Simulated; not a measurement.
## Formation energy and levels of the vacancy V_Ga in Ga2O3 (R-3c)

Charge states of V_Ga in Ga2O3 (R-3c), set against the band edges. Model: a cell of 80 host atoms with 1 Ga taken out.

Calculated with an electronic-structure code; place-levels on PBEsol runs: charge-transition levels and formation energies with image-charge correction and potential alignment at the atomic sites; PAW set soft_1.

### 1. Starting point

The cell holds 79 atoms: 31 Ga and 48 O. Its edges and angles: a = 10.665 Å, b = 10.665 Å, c = 10.665 Å, α = 55.9°, β = 55.9°, γ = 55.9°. It derives from Ga2O3 (space group R-3c). Nearest the centre at fractional (0.572, 0.572, 0.572): O57 at 1.93 Å, O35 at 1.93 Å, O66 at 1.93 Å, O68 at 2.08 Å, O39 at 2.08 Å, O60 at 2.08 Å, Ga73 at 2.84 Å, Ga11 at 2.95 Å.

As a file:

```xyz
79
Lattice="5.0010 2.8873 8.9658 -5.0010 2.8873 8.9658 0.0000 -5.7747 8.9658" Properties=species:S:1:pos:R:3 pbc="T T T"
Ga    0.0000    0.0000   11.5084
Ga    0.0000    0.0000    8.6647
Ga    0.0000    0.0000    1.9403
Ga    0.0000    0.0000    4.7840
O     0.7571    1.5760    5.6036
O     0.9863   -1.4437    5.6036
O    -1.7434   -0.1323    5.6036
O    -0.7571   -1.5760    7.8451
O     1.7434    0.1323    7.8451
O    -0.9863    1.4437    7.8451
Ga    0.0000   -2.8873   15.9913
Ga    0.0000   -2.8873   13.1476
Ga    0.0000   -2.8873    6.4232
Ga    0.0000   -2.8873    9.2670
O     0.7571   -1.3114   10.0866
O     0.9863   -4.3310   10.0866
O    -1.7434   -3.0197   10.0866
O    -0.7571   -4.4633   12.3280
O     1.7434   -2.7550   12.3280
O    -0.9863   -1.4437   12.3280
Ga   -2.5005    1.4437   15.9913
Ga   -2.5005    1.4437   13.1476
Ga   -2.5005    1.4437    6.4232
Ga   -2.5005    1.4437    9.2670
O    -1.7434    3.0197   10.0866
O    -1.5142    0.0000   10.0866
O    -4.2439    1.3114   10.0866
O    -3.2576   -0.1323   12.3280
O    -0.7571    1.5760   12.3280
O    -3.4868    2.8873   12.3280
Ga   -2.5005   -1.4437   20.4742
Ga   -2.5005   -1.4437   17.6305
Ga   -2.5005   -1.4437   10.9061
Ga   -2.5005   -1.4437   13.7499
O    -1.7434    0.1323   14.5695
O    -1.5142   -2.8873   14.5695
O    -4.2439   -1.5760   14.5695
O    -3.2576   -3.0197   16.8109
O    -0.7571   -1.3114   16.8109
O    -3.4868    0.0000   16.8109
Ga    2.5005    1.4437   15.9913
Ga    2.5005    1.4437   13.1476
Ga    2.5005    1.4437    6.4232
Ga    2.5005    1.4437    9.2670
O     3.2576    3.0197   10.0866
O     3.4868    0.0000   10.0866
O     0.7571    1.3114   10.0866
O     1.7434   -0.1323   12.3280
O     4.2439    1.5760   12.3280
O     1.5142    2.8873   12.3280
Ga    2.5005   -1.4437   20.4742
Ga    2.5005   -1.4437   17.6305
Ga    2.5005   -1.4437   10.9061
Ga    2.5005   -1.4437   13.7499
O     3.2576    0.1323   14.5695
O     3.4868   -2.8873   14.5695
O     0.7571   -1.5760   14.5695
O     1.7434   -3.0197   16.8109
O     4.2439   -1.3114   16.8109
O     1.5142    0.0000   16.8109
Ga    0.0000    2.8873   20.4742
Ga    0.0000    2.8873   17.6305
Ga    0.0000    2.8873   10.9061
Ga    0.0000    2.8873   13.7499
O     0.7571    4.4633   14.5695
O     0.9863    1.4437   14.5695
O    -1.7434    2.7550   14.5695
O    -0.7571    1.3114   16.8109
O     1.7434    3.0197   16.8109
O    -0.9863    4.3310   16.8109
Ga    0.0000    0.0000   24.9572
Ga    0.0000    0.0000   22.1134
Ga    0.0000    0.0000   18.2328
O     0.7571    1.5760   19.0524
O     0.9863   -1.4437   19.0524
O    -1.7434   -0.1323   19.0524
O    -0.7571   -1.5760   21.2938
O     1.7434    0.1323   21.2938
O    -0.9863    1.4437   21.2938
```

Known beforehand: the electronic dielectric constant, (4.48, 4.48, 4.34), and the static one, (13.08, 13.08, 18.82), from a response run on this crystal (DFPT, PBEsol) at that run's own cell.

The cell's shortest repeat is 10.0 Å.

### 2. What was run first

Levels follow from differences of total energies between charge states, each relaxed by itself.

Each atom starts 0.05 Å or so off its site in a random direction: a symmetric start keeps its symmetry, and would miss off-centre moves and Jahn–Teller distortions. Forces are taken at one point at (¼, ¼, ¼). The cell holds 3 electrons more than the neutral one, with a uniform background that keeps it neutral on the whole.

The sampling was tested on the host first: at the k-points planned (1x1x1 shifted 0.25 0.25 0.25) its energy lies 0.008 eV an atom from the dense-mesh value, under the bound of 0.02 eV set for this test; that bounds the host's error, not the defect's.

One state's input; the others differ in charge, spin, start and seed, and in occupations where the table says so.

Input file qm3.relax/input.yaml:

```yaml
crystal:
  lattice:
    - [2.50051634, 1.4436738, 4.48291352]
    - [-2.50051634, 1.4436738, 4.48291352]
    - [0.0, -2.88734754, 4.48291354]
  atoms:
    - { symbol: Ga, position: [0.85572467, 0.85572467, 0.85572467] }
    - { symbol: Ga, position: [0.64427533, 0.64427533, 0.64427533] }
    - { symbol: Ga, position: [0.14427533, 0.14427533, 0.14427533] }
    - { symbol: Ga, position: [0.35572467, 0.35572467, 0.35572467] }
    - { symbol: O, position: [0.75, 0.4472156, 0.0527844] }
    - { symbol: O, position: [0.4472156, 0.0527844, 0.75] }
    - { symbol: O, position: [0.0527844, 0.75, 0.4472156] }
    - { symbol: O, position: [0.25, 0.5527844, 0.9472156] }
    - { symbol: O, position: [0.9472156, 0.25, 0.5527844] }
    - { symbol: O, position: [0.5527844, 0.9472156, 0.25] }
  supercell: [2, 2, 2]
  defects: [{ vacancy: 72 }]
total_charge: -3
basis:
  ecutwfc: 420
  xc_grid: 2
hamiltonian:
  xc: pbesol
  pseudopotentials: { kind: paw, paw: { folder: soft_1 }, xc_functional: pbe }
kpoints:
  mp_grid: { grid: [1, 1, 1], shift: [0.25, 0.25, 0.25] }
scf:
  occupations: { method: fixed }
  max_iter: 60
output:
  forces: true
  charged_corrections:
    epsilon: [4.48, 4.48, 4.34]
    static_epsilon: [13.08, 13.08, 18.82]
relax:
  f_tol: 0.02
  max_steps: 80
  random_displacement: { amplitude: 0.05, seed: 4983 }
checkpoint:
  write: "../qm3.relax.run"
  compress: false
  write_wavefunctions: true
  write_every: 100000
```

Started as:

```console
$ dft run input.yaml --threads 8 --pin off --max-ram 15073MiB --backend cpu --events-out ev --progress --plain --runs-dir out
```

The relaxed structure is kept and the sampling changed to a 2×2×2 shifted mesh.

The run of this state that the levels use, under PBEsol:

Input file qm3.point/input.yaml:

```yaml
crystal:
  checkpoint: "../qm3.relax.run"
  host: checkpoint
total_charge: -3
basis:
  ecutwfc: 420
  xc_grid: 2
hamiltonian:
  xc: pbesol
  pseudopotentials: { kind: paw, paw: { folder: soft_1 }, xc_functional: pbe }
kpoints:
  mp_grid: { grid: [2, 2, 2], shift: [0.5, 0.5, 0.5] }
scf:
  occupations: { method: fermi_dirac, width: 0.01 }
  max_iter: 60
output:
  forces: true
  eigenvalues: true
  charged_corrections:
    epsilon: [4.48, 4.48, 4.34]
    static_epsilon: [13.08, 13.08, 18.82]
    defect_position: [0.572138, 0.572138, 0.572138]
  eigenstates: { localisation: true }
  populations: true
checkpoint:
  read: "../qm3.relax.run"
  write: "../qm3.point.run"
  compress: false
  write_wavefunctions: false
  write_every: 100000
```

Relaxations under PBEsol at one point at (¼, ¼, ¼); times on 8 threads of Arm Neoverse V1, shared host:

| charge | moment (μB) | occupations | outcome | steps | largest displacement against the far atoms (Å) | time |
| --- | --- | --- | --- | --- | --- | --- |
| −3 | 0 | fixed | converged | 6 | 0.23 | 70 s |
| −2 | 1 | fixed | converged | 6 | 0.21 | 3.8 min |
| −1 | 0 | fixed | converged | 5 | 0.16 | 1.8 min |
| −1 | 2 | fixed | converged | 8 | 0.20 | 4.9 min |
| 0 | 1 | fixed | converged | 8 | 0.20 | 5.4 min |
| 0 | 3 | fixed | converged | 7 | 0.17 | 5.1 min |
| +1 | 0 | fixed | converged | 6 | 0.19 | 2.1 min |
| +1 | 2 | fixed | converged | 8 | 0.20 | 4.7 min |

Single points under PBEsol at a 2×2×2 shifted mesh; times on 8 threads of Arm Neoverse V1, shared host:

| charge | moment (μB) | occupations | outcome | time |
| --- | --- | --- | --- | --- |
| −3 | 0 | fermi-dirac | converged | 75 s |
| −2 | 1 | fermi-dirac | converged | 3.6 min |
| −1 | 0 | fermi-dirac | converged | 1.7 min |
| −1 | 2 | fermi-dirac | converged | 4.3 min |
| 0 | 1 | fermi-dirac | converged | 4.5 min |
| 0 | 3 | fermi-dirac | converged | 4.7 min |
| +1 | 0 | fermi-dirac | converged | 94 s |
| +1 | 2 | fermi-dirac | converged | 4.3 min |

Distances (Å) from the ideal centre to the nearest atoms after relaxation with PBEsol:

| charge | moment (μB) | 1. | 2. | 3. | 4. | 5. | 6. |
| --- | --- | --- | --- | --- | --- | --- | --- |
| −3 | 0 | O 2.06 | O 2.06 | O 2.06 | O 2.22 | O 2.22 | O 2.22 |
| −2 | 1 | O 2.08 | O 2.08 | O 2.08 | O 2.21 | O 2.21 | O 2.21 |
| −1 | 0 | O 2.08 | O 2.09 | O 2.09 | O 2.22 | O 2.22 | O 2.22 |
| −1 | 2 | O 2.09 | O 2.10 | O 2.11 | O 2.20 | O 2.21 | O 2.21 |
| 0 | 1 | O 2.08 | O 2.08 | O 2.13 | O 2.18 | O 2.24 | O 2.25 |
| 0 | 3 | O 2.09 | O 2.09 | O 2.10 | O 2.22 | O 2.23 | O 2.23 |
| +1 | 0 | O 2.11 | O 2.11 | O 2.11 | O 2.23 | O 2.24 | O 2.24 |
| +1 | 2 | O 2.08 | O 2.10 | O 2.12 | O 2.21 | O 2.24 | O 2.25 |

(Part 1 of 3 ends here.)

[Logs are printed without paths, hosts, clocks, repeated set-up lines and the standing remarks that a program may print on its own settings, such as how far it seeks lower states.]

[Hosts, paths, dates, database ids (printed as entryN), source tags and the programs' standing remarks are cut or masked in the printed files.]

[Where a table of states has a column of steps, it counts the stored structures, which are thinned; the runs took as many ionic steps or more.]

[A defect's name tells the site on which it was built; relaxed atoms can leave that site.]

[For some hosts the program warned that the k-mesh of the response run may be too coarse for force constants and the static dielectric constant; such warnings are not shown here.]
